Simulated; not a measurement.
# Current across vacuum gaps: Pb(111) / 4.75 Å vacuum / Pb(111) and others, part 2 of 2

Aim: how fast does the conductance fall with the vacuum gap, starting from Pb(111) / 4.75 Å vacuum / Pb(111)?

unnamed code; plane-wave DFT, PBEsol, PAW files; density and current solved under bias between two reservoirs (Landauer), atoms on ideal sites; PAW set soft_1.

So far, I/V at the lowest positive bias, per cell (G₀): step 2 (the sweep at 4.75 Å) 0.247.

## (3) Gap of 6.5 Å, plane to plane

The gap changes to 6.5 Å.

The cell differs from the one that the last finished run ended in (c 70.200 → 71.950 Å).

Input file input.yaml:

```yaml
crystal:
  lattice:
    - [3.5007442523, 0.0, 0.0]
    - [-1.7503721261, 3.0317334546, 0.0]
    - [0.0, 0.0, 71.9502228287]
  atoms:
    - { symbol: Pb, position: [0.0, 0.0, 0.0972894833] }
    - { symbol: Pb, position: [0.3333333333, 0.6666666667, 0.1370161943] }
    - { symbol: Pb, position: [0.6666666667, 0.3333333333, 0.1767429054] }
    - { symbol: Pb, position: [0.0, 0.0, 0.2164696164] }
    - { symbol: Pb, position: [0.3333333333, 0.6666666667, 0.2561963275] }
    - { symbol: Pb, position: [0.6666666667, 0.3333333333, 0.2959230385] }
    - { symbol: Pb, position: [0.0, 0.0, 0.3356497496] }
    - { symbol: Pb, position: [0.3333333333, 0.6666666667, 0.3753764607] }
    - { symbol: Pb, position: [0.6666666667, 0.3333333333, 0.4151031717] }
    - { symbol: Pb, position: [0.0, 0.0, 0.4548298828] }
    - { symbol: Pb, position: [0.6666666667, 0.3333333333, 0.5451701172] }
    - { symbol: Pb, position: [0.0, 0.0, 0.5848968283] }
    - { symbol: Pb, position: [0.3333333333, 0.6666666667, 0.6246235393] }
    - { symbol: Pb, position: [0.6666666667, 0.3333333333, 0.6643502504] }
    - { symbol: Pb, position: [0.0, 0.0, 0.7040769615] }
    - { symbol: Pb, position: [0.3333333333, 0.6666666667, 0.7438036725] }
    - { symbol: Pb, position: [0.6666666667, 0.3333333333, 0.7835303836] }
    - { symbol: Pb, position: [0.0, 0.0, 0.8232570946] }
    - { symbol: Pb, position: [0.3333333333, 0.6666666667, 0.8629838057] }
    - { symbol: Pb, position: [0.6666666667, 0.3333333333, 0.9027105167] }
kpoints:
  mp_grid: { grid: [6, 6, 1] }
hamiltonian:
  xc: pbesol
  pseudopotentials: { kind: paw, paw: { folder: soft_1 }, xc_functional: pbe }
scf:
  occupations: { method: fermi_dirac, width: 0.1 }
  max_iter: 80
output:
  current_voltage:
    leads: [[4, 5], [14, 15]]
    bias: [0.6]
    kmesh: [18, 18]
    de: 0.036
    electrode_ends: [9, 10]
  write_potential: true
  write_density: true
  volumetric_format: npy
```

On the command line:

```sh
$ dft run input.yaml --threads 4 --pin off --max-ram 15360MiB --backend cpu --events-out ev --progress --plain --runs-dir out
```

Numbers of over 12 decimals in the logs are rounded to 6 here.

The log of the run:

```text
[...]
Crystal: 20 atoms, lattice volume = 763.631 Å³
Basis set: ecut = 420 eV, 14851 PW (Γ)
Bands: 168, of which v1, the nominal top of the filled ones, is band 140 counted from 1 (139 counted from 0)
Symmetry: 12 space group operations
[...]
k-points: 7 of 36
[...]
k-point 2: bands = [... 136 lower, 7.2839, 7.3000, 7.5028, 7.5051, 8.0403, 8.0589, 8.0738, 8.0813, ... 24 higher]
  k-point 6: bands = [... 136 lower, 5.9357, 5.9357, 6.3532, 6.3539, 6.3539, 6.3539, 6.6203, 6.6203, ... 24 higher]
--- Current–voltage curve ---
[...]
electrodes : end at 32.73 and 39.23 Å
  density    : 212 bands, filled at a thermal energy of 1.000e-1 eV; current at 300 K
[...]
At 0 V the conductance is 9.8560e-7 S, 9.2864e12 S/m².
[key lines of the parts left out:]
SCF converged after 9 iterations
Free energy (F): -235141.884057 eV
Fermi energy:    8.002839 eV
```

Wall time 4.9 min (4 threads of Arm Neoverse V1, shared host); peak memory 4 GiB; 19 min of CPU time.

Numbers from this step:

* free energy: -235141.8841 eV
* energy at zero smearing: -235141.6590 eV
* Fermi energy: 8.003 eV
* conductance at 0 V: 9.29e12 S/m²
* conductance at 0 V per cell: 0.01272 G₀
* current at 0.6 V: 5.90e-7 A
* voltage drop at 0.6 V: 0.5935 V
* I/V at the lowest positive bias, per cell: 0.01269 G₀

Cell area 10.613 Å². Table of current through one cell, I by bias:

```
bias (V)  current through one cell, I (μA)
   0.000                                 0
   0.600                             0.590
```

I/V at 0.6 V is 0.01269 G0 per cell, against 0.2468 at 4.75 Å.

## (4) The sweep at 3.25 Å, gap 3.25 A, plane to plane

The electrodes are moved to 3.25 Å; the physical settings stay.

The cell differs from the one that the last finished run ended in (c 71.950 → 68.700 Å).

input.yaml, the sections that differ from step 3:

```yaml
crystal:
  lattice:
    - [3.5007442523, 0.0, 0.0]
    - [-1.7503721261, 3.0317334546, 0.0]
    - [0.0, 0.0, 68.7002228287]
  atoms:
    - { symbol: Pb, position: [0.0, 0.0, 0.1018919548] }
    - { symbol: Pb, position: [0.3333333333, 0.6666666667, 0.1434980166] }
    - { symbol: Pb, position: [0.6666666667, 0.3333333333, 0.1851040783] }
    - { symbol: Pb, position: [0.0, 0.0, 0.22671014] }
    - { symbol: Pb, position: [0.3333333333, 0.6666666667, 0.2683162018] }
    - { symbol: Pb, position: [0.6666666667, 0.3333333333, 0.3099222635] }
    - { symbol: Pb, position: [0.0, 0.0, 0.3515283253] }
    - { symbol: Pb, position: [0.3333333333, 0.6666666667, 0.393134387] }
    - { symbol: Pb, position: [0.6666666667, 0.3333333333, 0.4347404487] }
    - { symbol: Pb, position: [0.0, 0.0, 0.4763465105] }
    - { symbol: Pb, position: [0.6666666667, 0.3333333333, 0.5236534895] }
    - { symbol: Pb, position: [0.0, 0.0, 0.5652595513] }
    - { symbol: Pb, position: [0.3333333333, 0.6666666667, 0.606865613] }
    - { symbol: Pb, position: [0.6666666667, 0.3333333333, 0.6484716747] }
    - { symbol: Pb, position: [0.0, 0.0, 0.6900777365] }
    - { symbol: Pb, position: [0.3333333333, 0.6666666667, 0.7316837982] }
    - { symbol: Pb, position: [0.6666666667, 0.3333333333, 0.77328986] }
    - { symbol: Pb, position: [0.0, 0.0, 0.8148959217] }
    - { symbol: Pb, position: [0.3333333333, 0.6666666667, 0.8565019834] }
    - { symbol: Pb, position: [0.6666666667, 0.3333333333, 0.8981080452] }
# kpoints, hamiltonian, scf, output: as in step 3
```

The log of the run:

```text
[...]
Crystal: 20 atoms, lattice volume = 729.138 Å³
Basis set: ecut = 420 eV, 14155 PW (Γ)
Bands: 168, of which v1, the nominal top of the filled ones, is band 140 counted from 1 (139 counted from 0)
Symmetry: 12 space group operations
[...]
k-points: 7 of 36
[...]
k-point 6: bands = [... 136 lower, 6.5063, 6.5128, 6.8291, 6.8291, 6.8641, 6.9470, 7.1826, 7.1826, ... 24 higher]
--- Current–voltage curve ---
[...]
electrodes : end at 32.73 and 35.98 Å
  density    : 212 bands, filled at a thermal energy of 1.000e-1 eV; current at 300 K
[...]
+0.6     4.7444e-5           4.8598e-5            4.7443e-5       2.5994e-9     +0.221           6.03e-3           55.2   8
  At 0 V the conductance is 8.2560e-5 S, 7.7789e14 S/m².
[key lines of the parts left out:]
SCF converged after 8 iterations
Free energy (F): -235142.292718 eV
Fermi energy:    8.579898 eV
```

It took 4.4 min on 4 threads; peak memory 3.8 GiB.

This step gave:

| Item | Value |
| --- | --- |
| free energy | -235142.2927 eV |
| energy at zero smearing | -235142.0739 eV |
| Fermi energy | 8.580 eV |
| conductance at 0 V | 7.78e14 S/m² |
| conductance at 0 V per cell | 1.066 G₀ |
| current at 0.6 V | 4.74e-5 A |
| voltage drop at 0.6 V | 0.2208 V |
| I/V at the lowest positive bias, per cell | 1.021 G₀ |

Cell area 10.613 Å². Table of current through one cell, I by bias:

```
bias (V)  current through one cell, I (μA)
   0.000                                 0
   0.600                              47.4
```

I/V at 0.6 V is 1.021 G0 per cell, against 0.01269 at 6.5 Å.

By hand for the two widest gaps: β = ln(0.247/0.0127) / (6.5 − 4.75) Å = 1.70 Å⁻¹, and ħ²β²/8m = 0.9525 eV Å² × β² = 2.74 eV.

## (5) All levels side by side

Times are for 4 threads of Arm Neoverse V1, shared host. The series side by side:

```
no.  gap (A, plane to plane)  I/V at the lowest positive bias, per cell (G₀)  current at 0.6 V (A)     time  memory (GiB)
  1                     3.25                                           1.021               4.74e-5  4.4 min           3.8
  2                     4.75                                          0.2468               1.15e-5  4.7 min           4.2
  3                      6.5                                         0.01269               5.90e-7  4.9 min           4.0
```

The runs together. Transmission per spin at 0 V, zone mean against energy, zero at the Fermi level:

```
energy (eV)  3.25   4.75     6.5
     -0.288  1.04  0.233  0.0103
     -0.252  1.06  0.236  0.0106
     -0.216  1.06  0.240  0.0108
     -0.180  1.06  0.244  0.0111
     -0.144  1.05  0.248  0.0114
     -0.108  1.07  0.250  0.0116
     -0.072  1.08  0.255  0.0120
     -0.036  1.08  0.260  0.0124
      0.000  1.06  0.263  0.0128
      0.036  1.06  0.259  0.0130
      0.072  1.05  0.261  0.0134
      0.108  1.07  0.263  0.0138
      0.144  1.06  0.266  0.0142
      0.180  1.05  0.270  0.0146
      0.216  1.05  0.277  0.0151
      0.252  1.04  0.284  0.0156
      0.288  1.04  0.292  0.0161
```

## (6) What came out

```yaml
i_v_at_0p6_v_gap_3p25_a: 1.021 G0 per cell
i_v_at_0p6_v_gap_4p75_a: 0.2468 G0 per cell
i_v_at_0p6_v_gap_6p5_a: 0.01269 G0 per cell
decay_constant_beta_over_all_gaps: 1.36 Å⁻¹
decay_constant_beta_between_the_two_widest_gaps: 1.70 Å⁻¹
apparent_barrier_2beta_2_8m_from_the_widest_gaps: 2.74 eV
```

Between the two widest gaps the current (at 0.6 V) falls by a factor of 5.5 per ångström (β = 1.7 Å⁻¹), an apparent barrier of 2.7 eV. The gaps are counted from plane to plane of nuclei. Over all gaps β is 1.4 Å⁻¹, lower, since the current saturates towards contact (1.0 G0 per cell at 3.25 Å). An apparent barrier under the work function is expected while the two surface potentials overlap. At 0.6 V the share of the bias that falls between the cuts in the two leads rises from 37 % at 3.25 Å to 98.9 % at 6.5 Å. On every other k-point the current at 3.25 Å differs by up to 2.4 % (at 0.6 V), a sign, though no proof, that the mesh serves. Spin-orbit coupling is left out, which matters for Pb.

[Logs are printed without paths, hosts, clocks, repeated set-up lines and the standing remarks that a program may print on its own settings, such as how far it seeks lower states.]

[Hosts, paths, dates, database ids (printed as entryN), source tags and the programs' standing remarks are cut or masked in the printed files.]
